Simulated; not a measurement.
**CaI2 monolayer (1T): phonon inputs changed**

Which inputs matter for the phonons of CaI2 monolayer (1T), and which break the run?

Main program and level: unnamed code; DFT LDA, scalar-relativistic, plane waves, PAW.

Report form: the programs' logs are mostly left out.

### 1. The starting structure

The cell holds 3 atoms: 1 Ca and 2 I. Its edges and angles: a = 4.346 Å, b = 4.346 Å, c = 30.400 Å, α = 90.0°, β = 90.0°, γ = 120.0°. Vacuum lies along c.

### 2. Modes at Γ

The cell comes from relaxations at this level that are not shown. The zone centre comes first: it holds the modes that light can see, as far as symmetry allows. The response to a homogeneous field gives the Born charges and the dielectric tensor, and its change with displacement the Raman tensors.

File input.yaml:

```yaml
crystal:
  lattice:
    - [4.3461199407, 0.0, 0.0]
    - [-2.1730599703, 3.7638502765, 0.0]
    - [0.0, 0.0, 30.4]
  atoms:
    - { symbol: Ca, position: [0.0, 0.0, 0.3289473684] }
    - { symbol: I, position: [0.3333333333, 0.6666666667, 0.3866146133] }
    - { symbol: I, position: [0.6666666667, 0.3333333333, 0.2712801236] }
  periodic: [true, true, false]
kpoints:
  mp_grid: { grid: [6, 6, 1] }
hamiltonian:
  xc: lda
scf:
  occupations: { method: fixed }
output:
  eigenvalues: true
phonons:
  method: dfpt
  dielectric: true
  raman: true
```

Started as:

```
> dft run input.yaml --threads 8 --pin off --max-ram 14336MiB --backend cpu --events-out ev --progress --plain --runs-dir out
```

The job ended after 2.4 min (8 threads of Arm Neoverse V2, shared host; peak memory 2.5 GiB).

This step gave:

| Item | Value |
| --- | --- |
| gap on the k-mesh | 3.544 eV |
| sum-rule residual before enforcement | 8.25e-5 eV/Å² |
| miss of the charge sum rule | 0.001513 e |
| estimated error of the dielectric tensor | 0.002870 |
| estimated error of the Born charges | 0.01847 e |
| point group | -3m |
| area per atom | 5.453 Å² |
| highest optical mode at the zone centre (no LO-TO term) | 234.8 cm⁻¹ |
| lowest optical zone-centre mode | 71.47 cm⁻¹ |
| largest Born charge (third of the trace) | 1.752 e |

Without the LO-TO term. Patterns of degenerate modes are one choice out of their space. Modes at Γ, with each element's share of the kinetic energy:

```tsv
mode	frequency (cm⁻¹)	symmetry	Ca %	I %
1	0.0	acoustic	14	86
2	0.0	acoustic	14	86
3	0.0	acoustic	14	86
4	71.5	Eg	0	100
5	71.5	Eg	0	100
6	92.1	A1g	0	100
7	166.9	Eu	86	14
8	166.9	Eu	86	14
9	234.8	A2u	86	14
```

Displacements in mode 5 (71.5 cm⁻¹), the largest set to 1:
```
Ca1  0.00  0.00  0.00
I2   1.00  0.03  0.00
I3  -1.00 -0.03  0.00
```

Displacements in mode 9 (234.8 cm⁻¹), the largest set to 1:
```
Ca1  0.00  0.00  1.00
I2   0.00  0.00 -0.16
I3   0.00  0.00 -0.16
```

Before it was imposed, the acoustic sum rule was missed by 8.2e-5 eV/Å² and the charge sum rule by 0.0015 e. Small misses are needed for a sound result but don't prove that mesh and cutoff are converged. The lowest optical mode is real, 71.5 cm⁻¹.

### 3. Phonons on a q mesh

Stability and thermal properties need the whole zone. Linear response on a 3×3×1 q mesh gives force constants as far as a supercell of that size would, and the tensors from the zone-centre run are typed in so that the long-range dipole term is interpolated apart.

input.yaml, the sections that differ from step 2:

```yaml
phonons:
  method: dfpt
  qmesh: [3, 3, 1]
  temperatures: { t_max: 1000, t_step: 50 }
  qpath:
    path:
      - [0.0, 0.0, 0.0]
      - [0.5, 0.0, 0.0]
      - [0.33333333, 0.33333333, 0.0]
      - [0.0, 0.0, 0.0]
    npoints: 10
  isolated: true
  non_analytic_term:
    high_frequency_dielectric_tensor: [[1.7071, 0.0, 0.0], [0.0, 1.7071, 0.0], [0.0, 0.0, 1.1703]]
    born_effective_charges:
      - { species: Ca, tensor: [[2.4215, 0.0, 0.0], [0.0, 2.4215, 0.0], [0.0, 0.0, 0.4118]] }
      - { species: I, tensor: [[-1.2108, 0.0, 0.0], [0.0, -1.2108, 0.0], [0.0, 0.0, -0.2059]] }
      - { species: I, tensor: [[-1.2108, 0.0, 0.0], [0.0, -1.2108, 0.0], [0.0, 0.0, -0.2059]] }
    source: "zone-centre run at this cell"
# crystal, kpoints, hamiltonian, scf, output: as in step 2
```

Elapsed: 71 s, on 8 threads; peak memory 1.7 GiB.

This step gave:

| Item | Value |
| --- | --- |
| sum-rule residual before enforcement | 4.06e-5 eV/Å² |
| lowest frequency on the path | -0.8526 cm⁻¹ |
| highest frequency on the path or at a solved wavevector | 234.8 cm⁻¹ |
| lowest mode on the q mesh (acoustic modes at Γ apart) | 27.14 cm⁻¹ |

Frequencies (cm⁻¹) solved at each irreducible wavevector; negative means imaginary. Frequencies by wavevector, by row:

```tsv
q in reciprocal lattice units	star	mode 1	mode 2	mode 3	mode 4	mode 5	mode 6	mode 7	mode 8	mode 9
0 0 0	1	0	0	0	71.5	71.5	92.1	166.9	166.9	234.8
0 0.3333 0	6	27.1	38.5	59.7	71.1	83.1	89.9	168.5	178	219.9
0.3333 0.3333 0	2	36.6	64	64	76.5	76.5	87.5	165.4	195.7	195.7
```

Symmetry leaves 3 wavevectors to solve. The lowest mode among them, the acoustic zeros apart, lies at q = (0, 0.333, 0) and is real, 27.1 cm⁻¹.

### 4. Test: Fermi-Dirac smearing 1 eV

The change under test: Fermi-Dirac smearing 1 eV. Smearing changes how the states near the Fermi level or the gap screen a displacement. Against the base run the input also has a 2×2×1 q mesh, no typed dielectric and Born tensors and a cap on SCF iterations.

input.yaml, the sections that differ from step 3:

```yaml
scf:
  occupations: { method: fermi_dirac, width: 1.0 }
  max_iter: 60
phonons:
  method: dfpt
  qmesh: [2, 2, 1]
  temperatures: { t_max: 1000, t_step: 50 }
  qpath:
    path:
      - [0.0, 0.0, 0.0]
      - [0.5, 0.0, 0.0]
      - [0.33333333, 0.33333333, 0.0]
      - [0.0, 0.0, 0.0]
    npoints: 10
# crystal, kpoints, hamiltonian, output: as in step 3
```

The job ended after 3.6 s (8 threads; peak memory 1.3 GiB).

Residual by cycle:

cycle, log10 residual and a bar from the least value:
```
        1       -0.3 ##############################
        2       -1.4 ###########################
        3       -2.0 ##########################
        4       -3.4 ######################
        5       -4.8 ##################
        6       -6.0 ###############
        7       -7.6 ###########
        8       -9.1 #######
        9      -10.5 ####
       10      -12.0
```

The run ended with an error.

After 10 cycles the residual stands at 1.1e-12.

The program's message: “refused after 10 iterations: slab_electrons_in_vacuum = 2.38e-4 (threshold 1.00e-6); electrons that its smearing lays highest leave the slab for the vacuum on both its sides, from a quarter of the vec …”

The fault put into the input: a smearing of electronvolts.

### 5. Test: symmetry off

The change under test: symmetry off. The result should not change, only the cost. Against the base run the input also has no typed dielectric and Born tensors and no q mesh.

File input.yaml:

```yaml
crystal:
  lattice:
    - [4.3461199407, 0.0, 0.0]
    - [-2.1730599703, 3.7638502765, 0.0]
    - [0.0, 0.0, 30.4]
  atoms:
    - { symbol: Ca, position: [0.0, 0.0, 0.3289473684] }
    - { symbol: I, position: [0.3333333333, 0.6666666667, 0.3866146133] }
    - { symbol: I, position: [0.6666666667, 0.3333333333, 0.2712801236] }
  symmetry: { detect: false }
  periodic: [true, true, false]
kpoints:
  mp_grid: { grid: [6, 6, 1] }
hamiltonian:
  xc: lda
scf:
  occupations: { method: fixed }
output:
  eigenvalues: true
phonons:
  method: dfpt
```

Wall time 40 s (8 threads); peak memory 1.6 GiB.

This step gave:

| Property | Result |
| --- | --- |
| sum-rule residual before enforcement | 1.07e-4 eV/Å² |

Without the LO-TO term. Patterns of degenerate modes are one choice out of their space. The modes at Γ (shares of kinetic energy by element, %):

```tsv
mode	frequency (cm⁻¹)	symmetry	Ca %	I %
1	0.0	acoustic	14	86
2	0.0	acoustic	14	86
3	0.0	acoustic	14	86
4	71.5	Eg	0	100
5	71.5	Eg	0	100
6	92.1	A1g	0	100
7	166.9	Eu	86	14
8	166.9	Eu	86	14
9	234.8	A2u	86	14
```

With symmetry off the modes at Γ move by less than 0.1 cm⁻¹.

### 6. Test: Fermi-Dirac smearing 0.25 eV

The change under test: Fermi-Dirac smearing 0.25 eV. Smearing changes how the states near the Fermi level or the gap screen a displacement. Against the base run the input also has a 2×2×1 q mesh and no typed dielectric and Born tensors.

Edit input.yaml of step 5 so:

```diff
@@ -9,3 +9,2 @@
     - { symbol: I, position: [0.6666666667, 0.3333333333, 0.2712801236] }
-  symmetry: { detect: false }
   periodic: [true, true, false]
@@ -16,3 +15,3 @@
 scf:
-  occupations: { method: fixed }
+  occupations: { method: fermi_dirac, width: 0.25 }
 output:
@@ -21 +20,10 @@
   method: dfpt
+  qmesh: [2, 2, 1]
+  temperatures: { t_max: 1000, t_step: 50 }
+  qpath:
+    path:
+      - [0.0, 0.0, 0.0]
+      - [0.5, 0.0, 0.0]
+      - [0.33333333, 0.33333333, 0.0]
+      - [0.0, 0.0, 0.0]
+    npoints: 10
```

Run time: 51 s. Hardware: 8 threads; peak memory 1.7 GiB; 6.1 min of CPU time.

Numbers from this step:

| Item | Value |
| --- | --- |
| sum-rule residual before enforcement | 9.45e-6 eV/Å² |
| lowest frequency on the path | -1.904 cm⁻¹ |
| highest frequency on the path or at a solved wavevector | 234.6 cm⁻¹ |
| highest optical mode at the zone centre (no LO-TO term) | 234.6 cm⁻¹ |
| lowest mode on the q mesh (acoustic modes at Γ apart) | 36.52 cm⁻¹ |

Frequencies (cm⁻¹) solved at each irreducible wavevector; negative means imaginary. Frequencies by wavevector, by row:

```tsv
q in reciprocal lattice units	star	mode 1	mode 2	mode 3	mode 4	mode 5	mode 6	mode 7	mode 8	mode 9
0 0 0	1	0	0	0	71.5	71.5	92	167	167	234.6
0 -0.5 0	3	36.5	44.5	67.4	70.6	79.6	91.3	167.3	169.1	223.2
```

Without the LO-TO term. Patterns of degenerate modes are one choice out of their space. Modes at Γ, with each element's share of the kinetic energy:

```tsv
mode	frequency (cm⁻¹)	symmetry	Ca %	I %
1	0.0	acoustic	14	86
2	0.0	acoustic	14	86
3	0.0	acoustic	14	86
4	71.5	Eg	0	100
5	71.5	Eg	0	100
6	92.0	A1g	0	100
7	167.0	Eu	86	14
8	167.0	Eu	86	14
9	234.6	A2u	86	14
```

With Fermi-Dirac smearing 0.25 eV the modes at Γ move by up to 0.2 cm⁻¹. The gap is many times the width, so the smearing changes the occupations by next to nothing.

### 7. Results

```json
{
 "highest optical mode at the zone centre (no LO-TO term), base": "235 cm⁻¹",
 "lowest optical zone-centre mode, base": "71.5 cm⁻¹",
 "highest optical mode at the zone centre (no LO-TO term), symmetry off": "235 cm⁻¹",
 "lowest optical zone-centre mode, symmetry off": "71.5 cm⁻¹",
 "highest optical mode at the zone centre (no LO-TO term), Fermi-Dirac smearing 0.25 eV": "235 cm⁻¹",
 "lowest optical zone-centre mode, Fermi-Dirac smearing 0.25 eV": "71.5 cm⁻¹"
}
```

**Reading.** With Fermi-Dirac smearing 1 eV the run ended with an error: a smearing of electronvolts. With symmetry off the modes at Γ move by less than 0.1 cm⁻¹. With Fermi-Dirac smearing 0.25 eV the modes at Γ move by up to 0.2 cm⁻¹. The gap is many times the width, so the smearing changes the occupations by next to nothing. In a sheet or slab the interpolated bending branch near Γ is rough, since the rotational sum rule isn't imposed. Dielectric tensors refer to the cell with its vacuum. Spin-orbit coupling is left out, which can matter for the heavy elements here. The starting cell was built on a prototype and not taken from a measurement. These are harmonic frequencies at zero temperature: anharmonic shifts, linewidths and thermal expansion are left out.

[Logs are printed without paths, hosts, clocks, repeated set-up lines and the standing remarks that a program may print on its own settings, such as how far it seeks lower states.]

[Hosts, paths, dates, database ids (printed as entryN), source tags and the programs' standing remarks are cut or masked in the printed files.]
